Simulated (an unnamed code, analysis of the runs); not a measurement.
# Scatterers in a linear C chain, part 4 of 4

Wanted: T(E), conductance and thermopower of the chain with each of a few defects.

unnamed code; DFT PBEsol, plane waves, PAW; relaxation of a chain's period (the session's first sound run).

So far, transmission at the energy nearest the Fermi level, one spin: step 5 (the open system, 16 atoms, defect one C replaced by Bi) 1.99.

### Step 8. Transmission between the leads, 18 atoms, defect HH set into the chain

This step: DFT PBEsol, plane waves, PAW; transmission of a junction in a chain (unnamed code).

The transmission is computed for this geometry in the same way.

File input.yaml:

```yaml
crystal:
  lattice:
    - [7.5, 0.0, 0.0]
    - [0.0, 7.5, 0.0]
    - [0.0, 0.0, 21.9674740398]
  atoms:
    - { symbol: C, position: [0.5, 0.5, 0.0] }
    - { symbol: C, position: [0.5, 0.5, 0.058319387] }
    - { symbol: C, position: [0.5, 0.5, 0.116638775] }
    - { symbol: C, position: [0.5, 0.5, 0.174958162] }
    - { symbol: C, position: [0.5, 0.5, 0.2306043225] }
    - { symbol: C, position: [0.5, 0.5, 0.2887404151] }
    - { symbol: C, position: [0.5, 0.5, 0.344026222] }
    - { symbol: C, position: [0.5, 0.5, 0.4028457395] }
    - { symbol: C, position: [0.5, 0.5, 0.4573685255] }
    - { symbol: C, position: [0.5, 0.5, 0.598440118] }
    - { symbol: C, position: [0.5, 0.5, 0.6530024691] }
    - { symbol: C, position: [0.5, 0.5, 0.7117465525] }
    - { symbol: C, position: [0.5, 0.5, 0.7671559262] }
    - { symbol: C, position: [0.5, 0.5, 0.825041838] }
    - { symbol: C, position: [0.5, 0.5, 0.883361225] }
    - { symbol: C, position: [0.5, 0.5, 0.941680613] }
    - { symbol: H, position: [0.5, 0.5, 0.5037858843] }
    - { symbol: H, position: [0.5, 0.5, 0.5520234513] }
kpoints:
  mp_grid: { grid: [1, 1, 6] }
scf:
  occupations: { method: fermi_dirac, width: 0.05 }
hamiltonian:
  xc: pbesol
output:
  transmission:
    e_range: [-2, 2]
    de: 0.035
    kmesh: [1, 1]
    reduced_basis: true
    leads: [[15, 0]]
  dos: { projected: true, e_range: [-4, 3] }
  write_potential: true
  write_density: true
  volumetric_format: npy
```

The run is started by

```
$ dft run input.yaml --threads 4 --pin off --max-ram 8192MiB --backend cpu --events-out ev --progress --plain --runs-dir out
```

Numbers of over 12 decimals in the logs are rounded to 6 here.

The program printed:

```text
[...]
Crystal: 18 atoms, lattice volume = 1235.670 Å³
Basis set: ecut = 420 eV, 24193 PW (Γ)
Bands: 51, of which v1, the nominal top of the filled ones, is band 33 counted from 1 (32 counted from 0)
Symmetry: 8 space group operations
[...]
k-points: 4 of 6 (time reversal used)
[...]
SCF iter   1: F=—  HF=-3958.216590 eV  |F-HF|=—  |Δ(HF+E_count)|=         —  Δρ=4.26e-3  dr2=2.57e-1  ethr=1.77e-3  ⟨swp⟩=13.2  Hψ=1475  notcnv=0  defer=19
[...]
SCF iter  12: F=-3958.202228 eV  HF=-3958.202228 eV  |F-HF|=7.65e-8  |Δ(HF+E_count)|=   2.47e-7  Δρ=1.44e-6  dr2=3.50e-8  ethr=1.52e-10  ⟨swp⟩=23.5  Hψ=1241  notcnv=0
SCF 1 converged in 12 iterations: F = -3958.202228 eV  dr2 = 3.50e-8
[...]
transmission: 28 of 168 steps passed
transmission: 56 of 168 steps passed
[...]
transmission: 168 of 168 steps passed
[...]
SCF converged after 12 iterations
Free energy (F): -3958.202228 eV
[...]
Internal energy: -3958.202221 eV  (E = F + TS)
E sigma→0 (E₀):  -3958.202225 eV
Entropy (-TS):   -0.000007 eV (-0.000 meV/atom)
Fermi energy:    -3.742933 eV
[...]
--- Band table (eV) ---
  k-point 0: bands = [... 29 lower, -5.6528, -5.6528, -4.3849, -4.3849, -3.1109, -3.1109, -1.4567, -1.4567, ... 14 higher]
  k-point 1: bands = [... 29 lower, -5.6339, -5.6339, -4.4081, -4.4081, -3.0785, -3.0785, -1.5184, -1.5184, ... 14 higher]
  k-point 2: bands = [... 29 lower, -5.5960, -5.5960, -4.4539, -4.4539, -3.0122, -3.0122, -1.6315, -1.6315, ... 14 higher]
  k-point 3: bands = [... 29 lower, -5.5770, -5.5770, -4.4766, -4.4766, -2.9779, -2.9779, -1.6851, -1.6851, ... 14 higher]
--- Transmission ---
  basis      : 497 plane waves across, 28 finite elements along
  points     : 1, standing for a mesh of 1 x 1
[...]
filled         : 43.5 meV under the level at which it is neutral
    channels       : 2.000000e0 a spin
[...]
junction   : crystal 0 to crystal 0, -0.11 to 20.58 Å
    transmission   : 2.946505e-2 a spin
[...]
conductance    : 4.0669e12 S/m² at 300 K (4.0679e12 on every other energy)
[...]
resistance     : 2.4226e-1 Ω µm² beyond half of each lead's own
```

Elapsed: 18 s, on 4 threads of Arm Neoverse V2, shared host; peak memory 1.4 GiB.

Numbers from this step:

```yaml
transmission_at_the_energy_nearest_the_fermi_level_one_spin: 0.02947
step_of_the_lead_s_hamiltonian: 5.6 meV
conductance_of_the_junction: 0.02953 G₀
```

Table of transmission, one spin by energy, zero at the Fermi level:

```
energy (eV)  transmission, one spin
      -2.00                  0.0273
      -1.90                  0.0265
      -1.79                  0.0257
      -1.69                  0.0249
      -1.58                  0.0243
      -1.48                  0.0239
      -1.37                  0.0236
      -1.23                  0.0234
      -1.12                  0.0234
      -1.02                  0.0235
      -0.92                  0.0238
      -0.81                  0.0241
      -0.70                  0.0245
      -0.60                  0.0250
      -0.49                  0.0256
      -0.39                  0.0263
      -0.28                  0.0271
      -0.18                  0.0279
      -0.07                  0.0288
      -0.01                  0.0295
       0.07                  0.0302
       0.17                  0.0313
       0.28                  0.0326
       0.38                  0.0341
       0.48                  0.0358
       0.59                  0.0376
       0.69                  0.0398
       0.80                  0.0422
       0.91                  0.0449
       1.01                  0.0481
       1.11                  0.0517
       1.22                  0.0559
       1.36                  0.0623
       1.47                  0.0679
       1.57                  0.0742
       1.68                  0.0814
       1.78                  0.0894
       1.89                  0.0983
       1.99                   0.108
```

The open channels of the lead, one spin stays at 2 for energy from -2 to 1.99 eV.

Projected DOS an atom over height of the atomic layer and energy from the Fermi level.  broadened by a Gaussian of 0.15 eV, since few k-points sample the long cell.

Ten even steps from '0' (0.00 states/eV) to '9' (1.15 states/eV), each cell a mean:
```
000000000000000000
000000000000000000
324140404005050514
436170606007071725
001010101001010101
000000000000000000
000000000000000000
101010101001010101
447270706007081826
224140403004040413
000000000000000000
000000000000000000
220303113002012030
660907539007246091
110202102002011020
000000000000000000
116025045005405216
128127057007507218
001001001001101001
330131032003401420
780372075007903940
220020021002200210
```
Columns: height of the atomic layer (Å) from 0 to 20.7 (not evenly spaced); rows upwards: energy from the Fermi level (eV) from -3.98 to 1.47.

The conductance is 0.0295 G₀, with 2 channels a spin open in the lead. The lead's Hamiltonian steps by 5.6 meV, which the program lets pass, though it counts in the error estimate.

### Step 9. Conductance and thermopower from T(E), 18 atoms

This step: Landauer integrals over the computed T(E), interpolated linearly between its energies (analysis of the runs above).

This step gave:

* conductance at 300 K, interpolated from T(E): 0.02953 G₀
* thermopower at 300 K: -2.447 μV/K
* Lorenz number over L0: 1.000

T(E) held rigid; rough near sharp steps of T(E). Conductance at 300 K against shift of the leads' level:

```
shift of the leads' level (eV)  conductance at 300 K (G₀)
                         -1.65                     0.0247
                         -1.55                     0.0242
                         -1.40                     0.0237
                         -1.30                     0.0235
                         -1.20                     0.0234
                         -1.10                     0.0234
                         -0.95                     0.0237
                         -0.85                     0.0240
                         -0.75                     0.0243
                         -0.65                     0.0248
                         -0.50                     0.0256
                         -0.40                     0.0263
                         -0.30                     0.0270
                         -0.15                     0.0281
                         -0.05                     0.0290
                          0.05                     0.0300
                          0.15                     0.0311
                          0.30                     0.0330
                          0.40                     0.0344
                          0.50                     0.0360
                          0.65                     0.0388
                          0.75                     0.0410
                          0.85                     0.0435
                          0.95                     0.0463
                          1.10                     0.0512
                          1.20                     0.0551
                          1.30                     0.0595
                          1.40                     0.0644
                          1.55                     0.0730
                          1.65                     0.0797
```

T(E) held rigid; rough near sharp steps of T(E). Table of thermopower at 300 K by shift of the leads' level:

shift of the leads' level (eV), thermopower at 300 K (μV/K) and a bar from the least value:
```
    -1.65       1.73 ##############################
    -1.55       1.40 #############################
    -1.40       0.83 ###########################
    -1.30       0.44 #########################
    -1.20       0.06 ########################
    -1.10      -0.29 #######################
    -0.95      -0.76 #####################
    -0.85      -1.02 ####################
    -0.75      -1.26 ###################
    -0.65      -1.46 ##################
    -0.50      -1.71 #################
    -0.40      -1.87 #################
    -0.30      -2.01 ################
    -0.15      -2.22 ################
    -0.05      -2.37 ###############
     0.05      -2.53 ##############
     0.15      -2.71 ##############
     0.30      -3.00 #############
     0.40      -3.23 ############
     0.50      -3.47 ###########
     0.65      -3.86 #########
     0.75      -4.15 ########
     0.85      -4.44 #######
     0.95      -4.73 ######
     1.10      -5.17 #####
     1.20      -5.46 ####
     1.30      -5.73 ###
     1.40      -5.98 ##
     1.55      -6.29 #
     1.65      -6.45
```

The two levels move by half the bias each and T(E) is held rigid. Table of current from the zero-bias T(E) by bias:

```
bias (V)  current from the zero-bias T(E) (μA)
   0.000                                     0
   0.100                                 0.229
   0.200                                 0.458
   0.300                                 0.687
   0.400                                 0.917
   0.500                                  1.15
   0.600                                  1.38
   0.700                                  1.61
   0.800                                  1.85
   0.900                                  2.08
   1.000                                  2.32
   1.100                                  2.56
   1.200                                  2.80
   1.300                                  3.05
   1.400                                  3.30
   1.500                                  3.55
   1.600                                  3.80
   1.700                                  4.06
   1.800                                  4.33
   1.900                                  4.59
   2.000                                  4.87
```

The thermopower is -2.45 μV/K. The Lorenz ratio is 1.00, where the Wiedemann-Franz law gives 1. Moving the level by up to 0.1 eV either way gives -2.6 to -2.3 μV/K.

### Step 10. A varied input

This step: DFT PBEsol, plane waves, PAW; transmission of a junction in a chain; changed: scf.n_extra_bands = 8, scf.mixing.preconditioner = "resta" (unnamed code).

System of this step: linear C chain, one C replaced by Bi. The cell holds 16 atoms: 15 C and 1 Bi. Cell: a = 7.500 Å, b = 7.500 Å, c = 21.794 Å, α = 90.0°, β = 90.0°, γ = 90.0°. Regions: held atoms, 7 atoms (7 C); free atoms, 9 atoms (8 C and 1 Bi). Vacuum lies along a and b. The structure's axis is c.

The atoms of the transmission run (one C replaced by Bi) are kept and the input is varied, to see whether the result depends on it.

input.yaml, the sections that differ from step 8:

```yaml
crystal:
  lattice:
    - [7.5, 0.0, 0.0]
    - [0.0, 7.5, 0.0]
    - [0.0, 0.0, 21.7940740398]
  atoms:
    - { symbol: C, position: [0.5, 0.5, 0.0] }
    - { symbol: C, position: [0.5, 0.5, 0.058783393] }
    - { symbol: C, position: [0.5, 0.5, 0.117566787] }
    - { symbol: C, position: [0.5, 0.5, 0.17635018] }
    - { symbol: C, position: [0.5, 0.5, 0.2338394963] }
    - { symbol: C, position: [0.5, 0.5, 0.2907903304] }
    - { symbol: C, position: [0.5, 0.5, 0.3487771798] }
    - { symbol: C, position: [0.5, 0.5, 0.4057568072] }
    - { symbol: Bi, position: [0.5, 0.5, 0.5] }
    - { symbol: C, position: [0.5, 0.5, 0.5942431928] }
    - { symbol: C, position: [0.5, 0.5, 0.6512228202] }
    - { symbol: C, position: [0.5, 0.5, 0.7092096696] }
    - { symbol: C, position: [0.5, 0.5, 0.7661605037] }
    - { symbol: C, position: [0.5, 0.5, 0.82364982] }
    - { symbol: C, position: [0.5, 0.5, 0.882433213] }
    - { symbol: C, position: [0.5, 0.5, 0.941216607] }
scf:
  occupations: { method: fermi_dirac, width: 0.05 }
  n_extra_bands: 8
  mixing: { preconditioner: resta }
# kpoints, hamiltonian, output: as in step 8
```

The program printed:

```text
[...]
Crystal: 16 atoms, lattice volume = 1225.917 Å³
Basis set: ecut = 420 eV, 23985 PW (Γ)
Bands: 46, of which v1, the nominal top of the filled ones, is band 38 counted from 1 (37 counted from 0)
Symmetry: 16 space group operations
[...]
k-points: 4 of 6
[...]
SCF iter   1: F=—  HF=-15919.146358 eV  |F-HF|=—  |Δ(HF+E_count)|=         —  Δρ=5.79e-3  dr2=7.16e-1  ethr=1.77e-3  ⟨swp⟩=22.5  Hψ=1464  notcnv=0  defer=1
[...]
SCF iter  14: F=-15919.121263 eV  HF=-15919.121263 eV  |F-HF|=1.61e-8  |Δ(HF+E_count)|=   7.74e-9  Δρ=5.86e-7  dr2=1.82e-8  ethr=1.33e-10  ⟨swp⟩=1.2  Hψ=387  notcnv=0
SCF 1 converged in 14 iterations: F = -15919.121263 eV  dr2 = 1.82e-8
[...]
transmission: 28 of 168 steps passed
transmission: 56 of 168 steps passed
[...]
transmission: 168 of 168 steps passed
[...]
SCF converged after 14 iterations
Free energy (F): -15919.121263 eV
[...]
Internal energy: -15919.011220 eV  (E = F + TS)
E sigma→0 (E₀):  -15919.066241 eV
Entropy (-TS):   -0.110043 eV (-6.878 meV/atom)
Fermi energy:    -3.440505 eV
[...]
--- Band table (eV) ---
  k-point 0: bands = [... 34 lower, -5.0979, -3.4627, -3.4222, -3.4222, -3.3898, -3.3898, -1.3457, -1.3457, ... 4 higher]
  k-point 1: bands = [... 34 lower, -5.0068, -3.7473, -3.7473, -3.4627, -3.0501, -3.0501, -1.5051, -1.5051, ... 4 higher]
  k-point 2: bands = [... 34 lower, -4.8117, -4.0516, -4.0516, -3.4628, -2.7008, -2.7008, -1.8130, -1.8130, ... 4 higher]
  k-point 3: bands = [... 34 lower, -4.6776, -4.2169, -4.2169, -3.4627, -2.4819, -2.4819, -2.0257, -2.0257, ... 4 higher]
--- Transmission ---
  basis      : 497 plane waves across, 28 finite elements along
  points     : 1, standing for a mesh of 1 x 1
[...]
filled         : 25.5 meV over the level at which it is neutral
    channels       : 2.000000e0 a spin
[...]
junction   : crystal 0 to crystal 0, 0.11 to 20.62 Å
    transmission   : 1.988438e0 a spin
[...]
conductance    : 2.7376e14 S/m² at 300 K (2.7376e14 on every other energy)
[...]
resistance     : 2.2948e-5 Ω µm² beyond half of each lead's own
```

Run time: 15 s. Hardware: 4 threads; peak memory 1.8 GiB; 53 s of CPU time.

Numbers from this step:

```yaml
transmission_at_the_energy_nearest_the_fermi_level_one_spin: 1.988
step_of_the_lead_s_hamiltonian: 7.3 meV
conductance_of_the_junction: 1.987 G₀
```

Table of transmission, one spin by energy, zero at the Fermi level:

```
energy (eV)  transmission, one spin
     -2.000                   0.403
     -1.895                   0.445
     -1.790                   0.494
     -1.685                   0.550
     -1.615                   0.592
     -1.510                   0.662
     -1.405                   0.740
     -1.300                   0.828
     -1.195                   0.924
     -1.090                    1.03
     -0.985                    1.14
     -0.915                    1.22
     -0.810                    1.34
     -0.705                    1.46
     -0.600                    1.57
     -0.495                    1.68
     -0.390                    1.78
     -0.285                    1.86
     -0.215                    1.91
     -0.110                    1.96
     -0.005                    1.99
      0.100                    2.00
      0.205                    1.99
      0.310                    1.97
      0.415                    1.93
      0.485                    1.89
      0.590                    1.83
      0.695                    1.76
      0.800                    1.68
      0.905                    1.60
      1.010                    1.51
      1.115                    1.43
      1.185                    1.38
      1.290                    1.30
      1.395                    1.22
      1.500                    1.15
      1.605                    1.08
      1.710                    1.02
      1.815                   0.958
      1.885                   0.922
```

The open channels of the lead, one spin stays at 2 for energy from -2 to 1.99 eV.

It took 15 s against 16 s for the run it varies, and the conductance is 1.99 G₀ against 1.99 G₀.

The transmission at the energy nearest the Fermi level, one spin, channels at the energy nearest the Fermi level, one spin, step of the lead's Hamiltonian and conductance of the junction stay within 0.2 % plus 0.001 of the run it varies.

### Step 11. Results

```json
{
  "conductance of the perfect wire": "2.00 G₀",
  "conductance, one C replaced by Bi": "1.99 G₀",
  "thermopower, one C replaced by Bi": "-0.722 μV/K",
  "conductance, HH set into the chain": "0.0295 G₀",
  "thermopower, HH set into the chain": "-2.45 μV/K"
}
```

**Reading.** The lowest conductance comes with HH set into the chain (0.0295 G₀) and the highest with one C replaced by Bi (1.99 G₀). With one C replaced by Bi, 99 % of the conductance of that run's own lead (2.00 G₀) is left, so it scatters little at the Fermi level. With HH set into the chain, 1 % of the conductance of that run's own lead (2.00 G₀) is left, so it blocks most of the current. Transport is coherent and elastic here: the atoms are frozen, so scattering by vibrations plays no part. The free region is short: held atoms still bear up to 4.6 eV/Å after a relaxation, and in that cell it isn't centred on the defect. Spin-orbit coupling is left out, which matters for the bands of heavy atoms. A cell with an odd number of electrons ran without spin; a level of the scatterer near the Fermi level could split if spin were allowed. The lead's cell of one atom keeps the chain straight and evenly spaced; a zigzag or dimerised form may lie lower.

[Logs are printed without paths, hosts, clocks, repeated set-up lines and the standing remarks that a program may print on its own settings, such as how far it seeks lower states.]

[Hosts, paths, dates, database ids (printed as entryN), source tags and the programs' standing remarks are cut or masked in the printed files.]
